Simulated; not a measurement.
# Pt(100) / 5.0 Å / 3 layers Rh(100) / 4.5 Å / Pt(100): current against voltage, part 2 of 2

Aim: the current through Pt(100) / 5.0 Å / 3 layers Rh(100) / 4.5 Å / Pt(100) against voltage, with the density solved under bias.

unnamed code; plane-wave DFT, PBE, PAW files; density and current solved under bias between two reservoirs (Landauer), atoms on ideal sites; PAW set soft_1.

So far. Step 2 (With a voltage probe of 100 meV): The biased cycles converged, and the potential of a lead differs from one period to the next by at most 37 meV, within some hundredths of an eV as wanted.

## (3) Coherent transport alone

The probe is taken away, which leaves coherent transport: elastic scattering and the film's resonances stay, the loss of phase and energy in the film goes, and states bound in the film are filled by rule, by the side they lie on.

input.yaml reads:

```yaml
crystal:
  lattice:
    - [2.7731313745, 0.0, 0.0]
    - [0.0, 2.7731313745, 0.0]
    - [0.0, 0.0, 74.137969239]
  atoms:
    - { symbol: Pt, position: [0.0, 0.0, 0.094418556] }
    - { symbol: Pt, position: [0.5, 0.5, 0.1208678912] }
    - { symbol: Pt, position: [0.0, 0.0, 0.1473172264] }
    - { symbol: Pt, position: [0.5, 0.5, 0.1737665616] }
    - { symbol: Pt, position: [0.0, 0.0, 0.2002158968] }
    - { symbol: Pt, position: [0.5, 0.5, 0.226665232] }
    - { symbol: Pt, position: [0.0, 0.0, 0.2531145672] }
    - { symbol: Pt, position: [0.5, 0.5, 0.2795639024] }
    - { symbol: Pt, position: [0.0, 0.0, 0.3060132377] }
    - { symbol: Pt, position: [0.5, 0.5, 0.3324625729] }
    - { symbol: Pt, position: [0.0, 0.0, 0.3589119081] }
    - { symbol: Pt, position: [0.5, 0.5, 0.3853612433] }
    - { symbol: Pt, position: [0.0, 0.0, 0.4118105785] }
    - { symbol: Rh, position: [0.5, 0.5, 0.4792524042] }
    - { symbol: Rh, position: [0.0, 0.0, 0.5033720913] }
    - { symbol: Rh, position: [0.5, 0.5, 0.5274917784] }
    - { symbol: Pt, position: [0.0, 0.0, 0.5881894215] }
    - { symbol: Pt, position: [0.5, 0.5, 0.6146387567] }
    - { symbol: Pt, position: [0.0, 0.0, 0.6410880919] }
    - { symbol: Pt, position: [0.5, 0.5, 0.6675374271] }
    - { symbol: Pt, position: [0.0, 0.0, 0.6939867623] }
    - { symbol: Pt, position: [0.5, 0.5, 0.7204360976] }
    - { symbol: Pt, position: [0.0, 0.0, 0.7468854328] }
    - { symbol: Pt, position: [0.5, 0.5, 0.773334768] }
    - { symbol: Pt, position: [0.0, 0.0, 0.7997841032] }
    - { symbol: Pt, position: [0.5, 0.5, 0.8262334384] }
    - { symbol: Pt, position: [0.0, 0.0, 0.8526827736] }
    - { symbol: Pt, position: [0.5, 0.5, 0.8791321088] }
    - { symbol: Pt, position: [0.0, 0.0, 0.905581444] }
kpoints:
  mp_grid: { grid: [7, 7, 1] }
hamiltonian:
  xc: pbe
  pseudopotentials: { kind: paw, paw: { folder: soft_1 } }
scf:
  occupations: { method: fermi_dirac, width: 0.1 }
  max_iter: 80
output:
  current_voltage:
    leads: [[5, 7], [21, 23]]
    bias: [0.5]
    kmesh: [14, 14]
    de: 0.036
    electrode_ends: [12, 16]
  write_potential: true
  write_density: true
  volumetric_format: npy
```

Launch:

```sh
dft run input.yaml --threads 4 --pin off --max-ram 15360MiB --backend cpu --events-out ev --progress --plain --runs-dir out
```

Numbers of over 12 decimals in the logs are rounded to 6 here.

The program printed:

```text
[...]
Crystal: 29 atoms, lattice volume = 570.140 Å³
Basis set: ecut = 420 eV, 11331 PW (Γ)
Bands: 312, of which v1, the nominal top of the filled ones, is band 260 counted from 1 (259 counted from 0)
Symmetry: 8 space group operations
[...]
k-points: 10 of 49
[...]
SCF iter   1: F=—  HF=-344859.180363 eV  |F-HF|=—  |Δ(HF+E_count)|=         —  Δρ=9.60e-2  dr2=2.04e3  ethr=3.10e-3  ⟨swp⟩=6.2  Hψ=11416  notcnv=0  defer=134
[...]
SCF iter  13: F=-344845.925475 eV  HF=-344845.925475 eV  |F-HF|=5.90e-8  |Δ(HF+E_count)|=   1.26e-8  Δρ=1.87e-6  dr2=6.19e-8  ethr=1.93e-11  ⟨swp⟩=12.3  Hψ=11975  notcnv=0
SCF 1 converged in 13 iterations: F = -344845.925475 eV  dr2 = 6.19e-8
[...]
bias +0 V, iteration  1: dr2 2.87e-1 eV, mean Fermi level 16.3800 eV
bias +0 V, iteration  2: dr2 1.64e-2 eV, mean Fermi level 16.3783 eV
bias +0 V, iteration  3: dr2 3.31e-3 eV, mean Fermi level 16.3806 eV
bias +0 V, iteration  4: dr2 5.64e-4 eV, mean Fermi level 16.3809 eV
bias +0 V, iteration  5: dr2 1.70e-4 eV, mean Fermi level 16.3814 eV
bias +0 V, iteration  6: dr2 1.22e-5 eV, mean Fermi level 16.3812 eV
bias +0 V, iteration  7: dr2 4.00e-6 eV, mean Fermi level 16.3811 eV
bias +0 V, iteration  8: dr2 5.90e-7 eV, mean Fermi level 16.3811 eV
bias +0 V, iteration  9: dr2 3.95e-8 eV, mean Fermi level 16.3811 eV
bias +0.5 V, iteration  1: dr2 2.89e3 eV, mean Fermi level 16.4318 eV
bias +0.5 V, iteration  2: dr2 5.06e2 eV, mean Fermi level 16.3986 eV
bias +0.5 V, iteration  3: dr2 5.74e0 eV, mean Fermi level 16.3917 eV
bias +0.5 V, iteration  4: dr2 8.47e-1 eV, mean Fermi level 16.3909 eV
bias +0.5 V, iteration  5: dr2 1.38e-1 eV, mean Fermi level 16.3913 eV
bias +0.5 V, iteration  6: dr2 3.64e-4 eV, mean Fermi level 16.3911 eV
bias +0.5 V, iteration  7: dr2 1.98e-3 eV, mean Fermi level 16.3909 eV
bias +0.5 V, iteration  8: dr2 5.73e-4 eV, mean Fermi level 16.3910 eV
bias +0.5 V, iteration  9: dr2 6.55e-6 eV, mean Fermi level 16.3909 eV
bias +0.5 V, iteration 10: dr2 7.30e-7 eV, mean Fermi level 16.3909 eV
bias +0.5 V, iteration 11: dr2 2.13e-7 eV, mean Fermi level 16.3910 eV
bias +0.5 V, iteration 12: dr2 2.39e-8 eV, mean Fermi level 16.3909 eV
transmission: 206 of 2052 steps passed
transmission: 413 of 2052 steps passed
[...]
transmission: 2088 of 2088 steps passed
[...]
SCF converged after 13 iterations
Free energy (F): -344845.925475 eV
[...]
Internal energy: -344844.281255 eV  (E = F + TS)
E sigma→0 (E₀):  -344845.103365 eV
Entropy (-TS):   -1.644221 eV (-56.697 meV/atom)
Fermi energy:    16.375553 eV
[...]
--- Band table (eV; the first three rows and the last of 10) ---
  k-point 0: bands = [... 256 lower, 15.9285, 15.9983, 15.9985, 16.0202, 16.0650, 16.1625, 16.1627, 16.2854, ... 48 higher]
  k-point 1: bands = [... 256 lower, 15.6825, 15.7488, 15.9055, 15.9193, 15.9198, 16.0462, 16.0472, 16.1213, ... 48 higher]
  k-point 2: bands = [... 256 lower, 15.8960, 15.9585, 15.9805, 16.0813, 16.0817, 16.0876, 16.1681, 16.1689, ... 48 higher]
  k-point 9: bands = [... 256 lower, 16.9901, 17.0064, 17.0074, 17.1211, 17.3330, 17.3337, 17.4150, 18.1902, ... 48 higher]
--- Current–voltage curve ---
[...]
electrodes : end at 30.53 and 43.61 Å
  density    : 318 bands, filled at a thermal energy of 1.000e-1 eV; current at 300 K
[...]
At 0 V the conductance is 4.2085e-6 S, 5.4725e13 S/m².
  At 0.5 V, more electrons lie in bound states, which couple to no lead and are filled by their side, than have moved since 0 V: before a thin film that holds them the field can be low. See output.current_voltage.electrode_ends.
```

Run time: 8.1 min. Hardware: 4 threads of AMD EPYC 9R14 (Zen 4), shared host; peak memory 4.4 GiB.

This step gave:

| Quantity | Value |
| --- | --- |
| conductance at 0 V | 5.47e13 S/m² |
| conductance at 0 V per cell | 0.05432 G₀ |
| current at 0.5 V | 1.98e-6 A |
| voltage drop at 0.5 V | 0.4933 V |
| I/V at the lowest positive bias, per cell | 0.05106 G₀ |

Cell area 7.690 Å². Current through one cell, I against bias:

| bias (V) | current through one cell, I (μA) |
| --- | --- |
| 0.000 | 0 |
| 0.500 | 1.98 |

Curves for up to five of the biases; the window between the two Fermi levels is ±V/2. Table of transmission per spin, zone mean by energy, zero at the mean Fermi level; read off at these points:

| energy (eV) | 0 V | 0.5 V |
| --- | --- | --- |
| -0.540 | - | 0.0185 |
| -0.504 | - | 0.0468 |
| -0.468 | - | 0.0135 |
| -0.432 | - | 0.0336 |
| -0.396 | - | 0.0582 |
| -0.360 | - | 0.0527 |
| -0.324 | - | 0.0417 |
| -0.288 | 0.0644 | 0.0633 |
| -0.252 | 0.0759 | 0.0740 |
| -0.216 | 0.0605 | 0.0426 |
| -0.180 | 0.0703 | 0.0301 |
| -0.144 | 0.0495 | 0.0343 |
| -0.108 | 0.0323 | 0.0483 |
| -0.072 | 0.0260 | 0.0803 |
| -0.036 | 0.0406 | 0.0559 |
| 0.000 | 0.0702 | 0.0405 |
| 0.036 | 0.0513 | 0.0497 |
| 0.072 | 0.0434 | 0.0718 |
| 0.108 | 0.0407 | 0.0880 |
| 0.144 | 0.0252 | 0.0487 |
| 0.180 | 0.0751 | 0.0273 |
| 0.216 | 0.0465 | 0.0192 |
| 0.252 | 0.0454 | 0.0378 |
| 0.288 | 0.0297 | 0.0572 |
| 0.324 | - | 0.0580 |
| 0.360 | - | 0.0341 |
| 0.396 | - | 0.0552 |
| 0.432 | - | 0.0464 |
| 0.468 | - | 0.0788 |
| 0.504 | - | 0.0236 |
| 0.540 | - | 0.0182 |

The open channels of the leads at 0 V, zone mean by energy, zero at the Fermi level:

| energy (eV) | channels left | channels right |
| --- | --- | --- |
| -0.288 | 2.39 | 2.39 |
| -0.252 | 2.53 | 2.53 |
| -0.216 | 2.45 | 2.45 |
| -0.180 | 2.51 | 2.51 |
| -0.144 | 2.51 | 2.51 |
| -0.108 | 2.27 | 2.27 |
| -0.072 | 2.12 | 2.12 |
| -0.036 | 1.95 | 1.95 |
| 0.000 | 1.99 | 1.99 |
| 0.036 | 1.80 | 1.80 |
| 0.072 | 1.54 | 1.54 |
| 0.108 | 1.31 | 1.31 |
| 0.144 | 1.33 | 1.33 |
| 0.180 | 1.23 | 1.23 |
| 0.216 | 1.23 | 1.23 |
| 0.252 | 1.15 | 1.15 |
| 0.288 | 1.17 | 1.17 |

Table of Hartree potential energy less that at 0 V, planar mean, 0.5 V by z:

| z (Å) | Hartree potential energy less that at 0 V, planar mean, 0.5 V (eV) |
| --- | --- |
| 0.0 | 0.0116 |
| 2.5 | 0.125 |
| 5.0 | 0.234 |
| 7.5 | 0.259 |
| 10.0 | 0.260 |
| 12.5 | 0.259 |
| 15.0 | 0.259 |
| 17.5 | 0.257 |
| 20.0 | 0.255 |
| 22.5 | 0.258 |
| 25.0 | 0.257 |
| 27.5 | 0.256 |
| 30.0 | 0.254 |
| 32.5 | 0.162 |
| 35.0 | -0.106 |
| 37.5 | -0.0751 |
| 40.0 | -0.0737 |
| 42.5 | -0.223 |
| 45.0 | -0.235 |
| 47.5 | -0.238 |
| 50.0 | -0.237 |
| 52.5 | -0.236 |
| 55.0 | -0.238 |
| 57.5 | -0.239 |
| 60.0 | -0.238 |
| 62.5 | -0.239 |
| 65.0 | -0.240 |
| 67.5 | -0.240 |
| 70.0 | -0.176 |
| 72.5 | -0.0626 |

The conductance at 0 V is 5.5e13 S/m², 11 % over the 4.9e13 S/m² of the last finished run.

## (4) Results

* conductance at 0 V, with the probe: 4.9e13 S/m²
* current density at 0.5 V, with the probe: 2.77e13 A/m²
* voltage drop at 0.5 V, with the probe: 0.493 V

What this shows: With the voltage probe the junction passes 2.8e13 A/m² at 0.5 V and has a conductance of 4.9e13 S/m² at 0 V. With 0.049 G0 per surface cell the junction is in the tunnelling regime. 98.6 % of the bias falls between the cuts in the two leads at 0.5 V, the rest at the reservoirs. On every other k-point the current with the probe differs by up to 12 % (at 0.5 V), so the mesh isn't converged. On every other k-point the current without the probe differs by up to 30 % (at 0.5 V), so the mesh isn't converged. With the voltage probe the current at 0.5 V is 1.08 times that of coherent transport alone, a difference no larger than the currents' own change on the half mesh. Spin-orbit coupling is left out, which matters for Pt. Rh(100) is stretched by 3.1 % in plane to fit Pt(100), at its own atomic volume.

[Logs are printed without paths, hosts, clocks, repeated set-up lines and the standing remarks that a program may print on its own settings, such as how far it seeks lower states.]

[Hosts, paths, dates, database ids (printed as entryN), source tags and the programs' standing remarks are cut or masked in the printed files.]
